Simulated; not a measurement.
**Graphene on SnS2: bands of a van der Waals stack**

Wanted: the spectral function of graphene on SnS2 in each sheet's zone. Spin–orbit coupling is left out of the bands unless a step names it.

Main program and level: unnamed code; DFT, LDA, plane-wave PAW, default files, scalar-relativistic.

## (1) Starting point

The cell holds 30 atoms: 18 C, 8 S and 4 Sn. Its edges and angles: a = 7.360 Å, b = 7.360 Å, c = 20.272 Å, α = 90.0°, β = 90.0°, γ = 120.0°. It derives from C and SnS2. How the cell was made: stack; lower: SnS2; upper: graphene; cells lower: 4; cells upper: 9; strain percent: 0.11. Regions: upper, 18 atoms (18 C); lower, 12 atoms (8 S and 4 Sn). Vacuum lies along c.

## (2) Relaxation

Levels and vacuum steps follow bond lengths, so the atoms are relaxed first. A dipole correction cancels the field between unlike faces. A dispersion term is on, which sets the spacing of the sheets. Its parameters are those fitted for PBE, a rough choice beside LDA, which binds strongly by itself.

Contents of input.yaml:

```yaml
crystal:
  lattice:
    - [7.35984688, 0.0, 0.0]
    - [-3.67992344, 6.373814366, 0.0]
    - [0.0, 0.0, 20.272064295]
  atoms:
    - { symbol: C, position: [0.22222, 0.777776667, 0.654697228] }
    - { symbol: C, position: [0.22222, 0.444443333, 0.654697228] }
    - { symbol: C, position: [0.555553333, 0.777776667, 0.654697228] }
    - { symbol: C, position: [0.22222, 0.11111, 0.654697228] }
    - { symbol: C, position: [0.555553333, 0.444443333, 0.654697228] }
    - { symbol: C, position: [0.888886667, 0.777776667, 0.654697228] }
    - { symbol: C, position: [0.555553333, 0.11111, 0.654697228] }
    - { symbol: C, position: [0.888886667, 0.444443333, 0.654697228] }
    - { symbol: C, position: [0.888886667, 0.11111, 0.654697228] }
    - { symbol: C, position: [0.111113333, 0.555556667, 0.654697228] }
    - { symbol: C, position: [0.111113333, 0.222223333, 0.654697228] }
    - { symbol: C, position: [0.444446667, 0.555556667, 0.654697228] }
    - { symbol: C, position: [0.111113333, 0.88889, 0.654697228] }
    - { symbol: C, position: [0.444446667, 0.222223333, 0.654697228] }
    - { symbol: C, position: [0.77778, 0.555556667, 0.654697228] }
    - { symbol: C, position: [0.444446667, 0.88889, 0.654697228] }
    - { symbol: C, position: [0.77778, 0.222223333, 0.654697228] }
    - { symbol: C, position: [0.77778, 0.88889, 0.654697228] }
    - { symbol: S, position: [0.333333334, 0.166666666, 0.489445187] }
    - { symbol: S, position: [0.333333334, 0.666666666, 0.489445187] }
    - { symbol: S, position: [0.833333334, 0.166666666, 0.489445187] }
    - { symbol: S, position: [0.833333334, 0.666666666, 0.489445187] }
    - { symbol: Sn, position: [0.166666666, 0.333333334, 0.417382565] }
    - { symbol: Sn, position: [0.166666666, 0.833333334, 0.417382565] }
    - { symbol: Sn, position: [0.666666666, 0.333333334, 0.417382565] }
    - { symbol: Sn, position: [0.666666666, 0.833333334, 0.417382565] }
    - { symbol: S, position: [0.0, 0.0, 0.345302772] }
    - { symbol: S, position: [0.0, 0.5, 0.345302772] }
    - { symbol: S, position: [0.5, 0.0, 0.345302772] }
    - { symbol: S, position: [0.5, 0.5, 0.345302772] }
kpoints:
  mp_grid: { grid: [3, 3, 1] }
scf:
  occupations: { method: fermi_dirac, width: 0.05 }
  n_extra_bands: 22
hamiltonian:
  xc: lda
  pseudopotentials: { kind: paw }
  dispersion: d3bj
output:
  forces: true
  write_potential: true
  volumetric_format: []
efield:
  axis: 3
  dipole_correction: true
relax:
  f_tol: 0.03
  max_steps: 45
```

Launch:

```
> dft run input.yaml --threads 4 --pin off --max-ram 20480MiB --backend cpu --events-out ev --progress --plain --runs-dir out
```

Numbers of over 12 decimals in the logs are rounded to 6 here.

What it wrote:

```text
Warning: the atoms were moved onto the symmetric positions of the space group found under crystal.symmetry.tolerance 1.0e-5 (fractional; no operation is sought that the atoms, as they stand in a round, miss by more than twice it, and no atom is moved by as much as it), and the run uses the moved positions. Before a round's move an operation carried an atom to 2.45e-5 Å from where it should land, the largest such dist [...]
Warning: the engine holds no damping parameters fitted to this dispersion correction and functional, so the run takes those fitted to pbe (hamiltonian.dispersion, under Limitations)
scf.n_extra_bands = 22 over 88 filled bands (N_el = 176.0): the run solves 110 bands
Engine: dft, aarch64-unknown-linux-gnu
Pseudopotentials: kind: paw
Pseudopotential: C, paw, valence charge 4, recommended cutoff 420 eV (normal), C.paw
Pseudopotential: S, paw, valence charge 6, recommended cutoff 420 eV (normal), S.paw
Pseudopotential: Sn, paw, valence charge 14, recommended cutoff 420 eV (normal), Sn.paw
Functional definition: SPW92
  exchange = slater_x
  correlation = pw_c
Crystal: 30 atoms, lattice volume = 950.969 Å³
Basis set: ecut = 420 eV, 18583 PW (Γ)
Bands: 110, of which v1, the nominal top of the filled ones, is band 88 counted from 1 (87 counted from 0)
Symmetry: 6 space group operations
Space group: P3m1 (ITA 156), of the structure as read, at distance tolerance 9.8e-5 Å
k-points: 3 of 9 (time reversal used)
Non-local potential: C, projectors of the file, l = 0: 2, l = 1: 2, l = 2: 1
Non-local potential: S, projectors of the file, l = 0: 2, l = 1: 2, l = 2: 2
Non-local potential: Sn, projectors of the file, l = 0: 2, l = 1: 2, l = 2: 2, l = 3: 2
PAW form: soft (Blöchl's): semilocal exchange-correlation on the pseudo side does not see the compensation charge
PAW frozen core: C, regenerated for the run's functional, and the local potential with it (the file was generated under x = pbe(κ = 0.804, μ = 0.219515), c = pbe(β = 0.066725))
PAW frozen core: S, regenerated for the run's functional, and the local potential with it (the file was generated under x = pbe(κ = 0.804, μ = 0.219515), c = pbe(β = 0.066725))
PAW frozen core: Sn, regenerated for the run's functional, and the local potential with it (the file was generated under x = pbe(κ = 0.804, μ = 0.219515), c = pbe(β = 0.066725))
PAW one-centre angular grid: C, 110 points (default); XC on 64 Gauss nodes
PAW one-centre angular grid: S, 110 points (default); XC on 64 Gauss nodes
PAW one-centre angular grid: Sn, 590 points (default); XC on 64 Gauss nodes
Initial density: superposition of atomic densities (neutral atoms: chi_scale 0, normalization atom), corrected by the library's trained network
Initial wavefunctions: pseudopotential atomic-orbital guess
Functional: x = slater, c = lda
SCF iter   1: F=—  HF=-34857.548574 eV  |F-HF|=—  |Δ(HF+E_count)|=         —  Δρ=5.34e-3  dr2=4.36e-1  ethr=1.77e-3  p=0.375 e·Å  D=7.14e-2 V/Å  ΔV_dip=-1.45 eV  dr2_dipole=1.19e-1  V_vac-E_F(+/−)=4.38/5.83 eV  ⟨swp⟩=7.7  Hψ=1613  notcnv=0  defer=19
efield: sawtooth ramp at fractional position 0.9500 (placed from the atoms, in the widest stretch of the axis that holds none; the zero of the levels goes with the place), width 0.1000; the density the first Hamiltonian is built on has a dipole p = 0.375 e·Å; the dipole correction subtracts the counter field D = 7.14e-2 V/Å, which shifts the + side's vacuum level by -1.45 eV against the − side's; the planar-averaged density in the ramp window peaks in size at 1.4e-4 e/Å³
preconditioner: auto → LDOS  [metal: Δε(μ)=0.000 eV  Ē_g=14.316 eV  σ=0.050 eV  W_gap=0.00  n_scr=138 (ndim 8)  ℏωp=16.0 eV  f_vac=0.524  D(μ)=4.50/eV (n_scr^D=4)  β→1.0]
SCF iter   2: F=—  HF=-34857.929686 eV  |F-HF|=—  |Δ(HF+E_count)|=   3.81e-1  Δρ=5.66e-3  dr2=2.54e0  ethr=2.48e-4  p=-0.058 e·Å  D=-1.10e-2 V/Å  ΔV_dip=0.22 eV  dr2_dipole=1.22e0  V_vac-E_F(+/−)=5.24/5.01 eV  ⟨swp⟩=4.3  Hψ=702  notcnv=0  defer=40  recentre
SCF iter   3: F=—  HF=-34857.446603 eV  |F-HF|=—  |Δ(HF+E_count)|=   4.83e-1  Δρ=2.25e-3  dr2=4.53e-2  ethr=2.48e-4  p=0.284 e·Å  D=5.41e-2 V/Å  ΔV_dip=-1.10 eV  dr2_dipole=7.09e-7  V_vac-E_F(+/−)=4.52/5.62 eV  ⟨swp⟩=4.0  Hψ=621  notcnv=0  defer=29
SCF iter   4: F=—  HF=-34857.440513 eV  |F-HF|=—  |Δ(HF+E_count)|=   6.09e-3  Δρ=8.18e-4  dr2=3.71e-2  ethr=2.57e-5  p=0.266 e·Å  D=5.07e-2 V/Å  ΔV_dip=-1.03 eV  dr2_dipole=1.79e-2  V_vac-E_F(+/−)=4.55/5.58 eV  ⟨swp⟩=2.0  Hψ=475  notcnv=0  defer=29
SCF iter   5: F=—  HF=-34857.441011 eV  |F-HF|=—  |Δ(HF+E_count)|=   4.99e-4  Δρ=5.29e-4  dr2=2.44e-2  ethr=2.11e-5  p=0.294 e·Å  D=5.60e-2 V/Å  ΔV_dip=-1.14 eV  dr2_dipole=9.96e-3  V_vac-E_F(+/−)=4.53/5.67 eV  ⟨swp⟩=2.0  Hψ=335  notcnv=0  defer=29
SCF iter   6: F=—  HF=-34857.439955 eV  |F-HF|=—  |Δ(HF+E_count)|=   1.06e-3  Δρ=3.73e-4  dr2=1.39e-2  ethr=1.39e-5  p=0.293 e·Å  D=5.57e-2 V/Å  ΔV_dip=-1.13 eV  dr2_dipole=6.22e-3  V_vac-E_F(+/−)=4.53/5.66 eV  ⟨swp⟩=1.3  Hψ=302  notcnv=0  defer=29
SCF iter   7: F=—  HF=-34857.438981 eV  |F-HF|=—  |Δ(HF+E_count)|=   9.74e-4  Δρ=1.32e-4  dr2=2.22e-3  ethr=7.90e-6  p=0.287 e·Å  D=5.46e-2 V/Å  ΔV_dip=-1.11 eV  dr2_dipole=9.98e-4  V_vac-E_F(+/−)=4.53/5.64 eV  ⟨swp⟩=1.3  Hψ=331  notcnv=0  defer=29
SCF iter   8: F=—  HF=-34857.438816 eV  |F-HF|=—  |Δ(HF+E_count)|=   1.65e-4  Δρ=1.24e-5  dr2=5.58e-6  ethr=1.26e-6  p=0.283 e·Å  D=5.39e-2 V/Å  ΔV_dip=-1.09 eV  dr2_dipole=1.81e-6  V_vac-E_F(+/−)=4.54/5.63 eV  ⟨swp⟩=2.0  Hψ=383  notcnv=0  defer=29
SCF iter   9: F=-34857.438817 eV  HF=-34857.438817 eV  |F-HF|=2.21e-7  |Δ(HF+E_count)|=   9.16e-7  Δρ=6.46e-6  dr2=6.61e-7  ethr=3.17e-9  p=0.283 e·Å  D=5.39e-2 V/Å  ΔV_dip=-1.09 eV  dr2_dipole=6.10e-8  V_vac-E_F(+/−)=4.54/5.63 eV  ⟨swp⟩=12.7  Hψ=2999  notcnv=0
SCF 1 converged in 9 iterations: F = -34857.438817 eV  dr2 = 6.61e-7
  greatest PAW one-centre occupation: 0.994 electrons in one spin orbital (limit 2), on the Sn atom at site 23 (counted from 0), in its partial waves of l = 2
relax step   1: F+E_penalty+E_count = -34857.43881695 eV  Δ(F+E_penalty+E_count) = +0.000e0 eV  max|allowed force component| = 2.830e-1 eV/Å  Δτ_max = 0.0000 Å  (9 SCF iters, dr2 threshold 2.25e-5 eV, accepted)
Initial density: handed on by an earlier stage of this run
Initial wavefunctions: those handed on with the density
iter 1 solved again at ethr=1.33e-3 eV; its pass at ethr=3.10e-3 eV (dr2=2.34e0 eV) is discarded
[...]
SCF iter   2: F=—  HF=-34857.571753 eV  |F-HF|=—  |Δ(HF+E_count)|=   1.59e-3  Δρ=4.96e-4  dr2=5.08e-3  ethr=4.97e-6  p=0.263 e·Å  D=5.01e-2 V/Å  ΔV_dip=-1.02 eV  dr2_dipole=1.32e-5  V_vac-E_F(+/−)=4.59/5.60 eV  ⟨swp⟩=2.0  Hψ=593  notcnv=0  defer=29
SCF iter   3: F=—  HF=-34857.570664 eV  |F-HF|=—  |Δ(HF+E_count)|=   1.09e-3  Δρ=6.06e-5  dr2=5.36e-5  ethr=2.88e-6  p=0.265 e·Å  D=5.05e-2 V/Å  ΔV_dip=-1.02 eV  dr2_dipole=1.27e-5  V_vac-E_F(+/−)=4.57/5.59 eV  ⟨swp⟩=2.0  Hψ=455  notcnv=0  defer=29
SCF iter   4: F=—  HF=-34857.570728 eV  |F-HF|=—  |Δ(HF+E_count)|=   6.36e-5  Δρ=2.11e-5  dr2=1.09e-5  ethr=3.05e-8  p=0.266 e·Å  D=5.07e-2 V/Å  ΔV_dip=-1.03 eV  dr2_dipole=2.27e-6  V_vac-E_F(+/−)=4.57/5.59 eV  ⟨swp⟩=3.0  Hψ=519  notcnv=0  defer=29
SCF iter   5: F=—  HF=-34857.570727 eV  |F-HF|=—  |Δ(HF+E_count)|=   1.11e-6  Δρ=4.36e-6  dr2=2.76e-7  ethr=6.18e-9  p=0.266 e·Å  D=5.06e-2 V/Å  ΔV_dip=-1.03 eV  dr2_dipole=1.48e-8  V_vac-E_F(+/−)=4.57/5.59 eV  ⟨swp⟩=2.0  Hψ=434  notcnv=0  defer=29
SCF iter   6: F=-34857.570727 eV  HF=-34857.570727 eV  |F-HF|=3.07e-8  |Δ(HF+E_count)|=   2.25e-7  Δρ=1.34e-6  dr2=3.09e-8  ethr=5.68e-11  p=0.266 e·Å  D=5.06e-2 V/Å  ΔV_dip=-1.03 eV  dr2_dipole=2.40e-9  V_vac-E_F(+/−)=4.57/5.59 eV  ⟨swp⟩=10.3  Hψ=2539  notcnv=0
SCF 4 converged in 6 iterations: F = -34857.570727 eV  dr2 = 3.09e-8
relax step   4: F+E_penalty+E_count = -34857.57072684 eV  Δ(F+E_penalty+E_count) = -1.239e-3 eV  max|allowed force component| = 2.065e-2 eV/Å  Δτ_max = 0.0108 Å  (6 SCF iters, accepted)
NSCF: frozen V_eff on 3 k-points
the band table was solved once a step of the walk had ended and its energy, with any forces and stress, was formed, with the checks that follow a solve (1858 applications of the Hamiltonian). They found nothing against the state; the energy, forces and stress were not computed again (output.eigenvalues in the input reference)
WARN: The output density's exchange-correlation potential varies sharply where the density is thin. Do not read a vacuum level from v_tot or v_xc, or from such a field of the output density. On a cell that repeats whose density bears no net charge and no dipole along the vacuum's axis use v_es (v_loc + v_h of the components); under efield.dipole_correction with no amplitude use v_es + v_field, which holds any externa [...]
SCF converged after 6 iterations
Free energy (F): -34857.570727 eV
Harris-Foulkes:  -34857.570727 eV  (|F-HF|=3.07e-8)
Internal energy: -34857.526503 eV  (E = F + TS)
E sigma→0 (E₀):  -34857.548615 eV
Entropy (-TS):   -0.044224 eV (-1.474 meV/atom)
Fermi energy:    0.483418 eV
Dipole field:    D = 0.050583 V/Å  (p = 0.265835 e·Å, saw-weighted, corrected)
Work function:   Φ+ = 4.5665 eV   Φ− = 5.5919 eV
Levels:          The Fermi level and band energies are counted from a zero that moves with the ramp; work functions are not
--- Per-component energies (eV) ---
  E_band       = -1847.056223
  E_kinetic    = 3252.007590
  E_local      = -78889.459340  (includes V_loc(G=0)·N_el)
  E_nonlocal   = 645.674986
  E_hartree    = 38469.703332
  E_xc         = -3134.246404
  E_vxc        = -2152.480511  (∫ρ·V_xc dr)
  E_paw        = -22207.647551  (= ΣΔE_a)
  E_vpaw       = -1639.109493  (= ΣTr[D̂ρ^β])
  E_aug_tail   = 0.000180  (compensation charges beyond the density's cutoff)
  E_efield     = 0.006723  (sawtooth field / dipole correction)
  E_vefield    = -3.070169  (∫n·V_field dr)
  E_ewald      = 27007.865223
  E_disp       = -5.487399  (pairwise vdW)
  E_core_change = 4.056158  (= ΣΔE_core)
  E_smearing   = -0.044224  (= −TS)
  E_closure    = 0.000000  (closes the sum)
  Σ components = -34857.570727   (vs F -34857.570727, Δ=0.00e0)
--- Forces (eV/Å), atoms counted from 1 ---
  atom   1  C     -0.01128692     0.00651651    -0.00678629
  atom   2  C      0.00000000    -0.01303302    -0.00678629
  atom   3  C      0.01128692     0.00651651    -0.00678629
  atom   4  C      0.00352468     0.00203497     0.00660893
  atom   5  C      0.00019292    -0.00011138     0.00042319
  atom   6  C      0.00000000    -0.00406995     0.00660893
  atom   7  C      0.00000000     0.00022276     0.00042319
  atom   8  C     -0.00019292    -0.00011138     0.00042319
  atom   9  C     -0.00352468     0.00203497     0.00660893
  atom  10  C     -0.00989001    -0.00571000    -0.00770877
  atom  11  C      0.00000000     0.00213144     0.00025721
  atom  12  C      0.00989001    -0.00571000    -0.00770877
  atom  13  C      0.00184588    -0.00106572     0.00025721
  atom  14  C     -0.00289878    -0.00167361     0.00690660
  atom  15  C      0.00000000     0.00334722     0.00690660
  atom  16  C      0.00000000     0.01142000    -0.00770877
  atom  17  C      0.00289878    -0.00167361     0.00690660
  atom  18  C     -0.00184588    -0.00106572     0.00025721
  atom  19  S      0.00425380     0.00245593    -0.01040880
  atom  20  S      0.00000000     0.00000000    -0.02060290
  atom  21  S     -0.00425380     0.00245593    -0.01040880
  atom  22  S      0.00000000    -0.00491187    -0.01040880
  atom  23  Sn     0.00000000    -0.00358555     0.00900390
  atom  24  Sn    -0.00310517     0.00179277     0.00900390
  atom  25  Sn     0.00000000     0.00000000     0.00582927
  atom  26  Sn     0.00310517     0.00179277     0.00900390
  atom  27  S      0.00000000    -0.00000000     0.00435332
  atom  28  S     -0.00233214    -0.00134646     0.00568826
  atom  29  S      0.00000000     0.00269292     0.00568826
  atom  30  S      0.00233214    -0.00134646     0.00568826
  max |Σ_I F_I| component: 1.53e-3 eV/Å
--- Band table (eV) ---
  k-point 0: bands = [... 84 lower, -1.1070, -1.1070, 0.4965, 0.4965, 0.5249, 0.5249, 0.5508, 0.5671, ... 18 higher]
  k-point 1: bands = [... 84 lower, -1.1339, -1.0269, -1.0013, -0.9840, 1.0361, 1.4713, 1.4729, 1.8634, ... 18 higher]
  k-point 2: bands = [... 84 lower, -1.3593, -1.2069, -1.1418, -1.0811, 1.7277, 1.7667, 1.8042, 1.8644, ... 18 higher]
--- Relaxed structure (4 steps of the walk, 4 accepted, 0 SCFs on fresh bases) ---
  F+E_penalty+E_count = -34857.57072684 eV   max|allowed force component| = 2.065e-2 eV/Å
  atoms:
    - { symbol: C, position: [0.222193, 0.777807, 0.648375] }
    - { symbol: C, position: [0.222193, 0.444387, 0.648375] }
    - { symbol: C, position: [0.555613, 0.777807, 0.648375] }
    - { symbol: C, position: [0.222222, 0.111111, 0.649690] }
    - { symbol: C, position: [0.555577, 0.444423, 0.649328] }
    - { symbol: C, position: [0.888889, 0.777778, 0.649690] }
    - { symbol: C, position: [0.555577, 0.111155, 0.649328] }
    - { symbol: C, position: [0.888845, 0.444423, 0.649328] }
    - { symbol: C, position: [0.888889, 0.111111, 0.649690] }
    - { symbol: C, position: [0.111057, 0.555529, 0.648353] }
    - { symbol: C, position: [0.111090, 0.222180, 0.649373] }
    - { symbol: C, position: [0.444471, 0.555529, 0.648353] }
    - { symbol: C, position: [0.111090, 0.888910, 0.649373] }
    - { symbol: C, position: [0.444443, 0.222221, 0.649665] }
    - { symbol: C, position: [0.777779, 0.555557, 0.649665] }
    - { symbol: C, position: [0.444471, 0.888943, 0.648353] }
    - { symbol: C, position: [0.777779, 0.222221, 0.649665] }
    - { symbol: C, position: [0.777820, 0.888910, 0.649373] }
    - { symbol: S, position: [0.333948, 0.166974, 0.496740] }
    - { symbol: S, position: [0.333333, 0.666667, 0.497134] }
    - { symbol: S, position: [0.833026, 0.166974, 0.496740] }
    - { symbol: S, position: [0.833026, 0.666052, 0.496740] }
    - { symbol: Sn, position: [0.166799, 0.333598, 0.425627] }
    - { symbol: Sn, position: [0.166799, 0.833201, 0.425627] }
    - { symbol: Sn, position: [0.666667, 0.333333, 0.425297] }
    - { symbol: Sn, position: [0.666402, 0.833201, 0.425627] }
    - { symbol: S, position: [1.967253445649462e-18, 0, 0.354946] }
    - { symbol: S, position: [0.000296348, 0.500148, 0.354747] }
    - { symbol: S, position: [0.499852, -0.000296348, 0.354747] }
    - { symbol: S, position: [0.499852, 0.500148, 0.354747] }
```

It took 39 s on 4 threads of Arm Neoverse V1, shared host; peak memory 1.7 GiB; 2.5 min of CPU time.

Step by step:

```csv
step,energy less that of the first step (eV),largest force component (eV/Å)
1,0.0000,0.2830
2,-0.1220,0.1815
3,-0.1307,0.0459
4,-0.1319,0.0207
```

Forces are held to the 6 operations that the run works with; a distortion that breaks them can't arise in this run.

The atoms that moved most (Å):

```
atom      dx      dy     dz  length
 S27   0.000   0.000  0.195   0.195
 S30  -0.002   0.001  0.191   0.191
 S29   0.000  -0.002  0.191   0.191
 S28   0.002   0.001  0.191   0.191
Sn24   0.001  -0.001  0.167   0.167
Sn23   0.000   0.002  0.167   0.167
Sn26  -0.001  -0.001  0.167   0.167
Sn25   0.000   0.000  0.160   0.160
```

This step gave:

```yaml
free_energy: -34857.5707 eV
energy_at_zero_smearing: -34857.5486 eV
smearing_term_ts: 0.04422 eV
fermi_energy: 0.4834 eV
symmetry_operations: 6
work_function_upper_face: 4.566 eV
work_function_lower_face: 5.592 eV
```

The relaxation ends 4.4 meV an atom lower, with a largest force component of 0.021 eV/Å.

[end of part 1 of 4]

[Logs are printed without paths, hosts, clocks, repeated set-up lines and the standing remarks that a program may print on its own settings, such as how far it seeks lower states.]

[Hosts, paths, dates, database ids (printed as entryN), source tags and the programs' standing remarks are cut or masked in the printed files.]

[Maps of the electrostatic potential energy from the program leave out the sawtooth potential of an applied field or a dipole correction, so their vacuum need not be flat; work functions include it.]
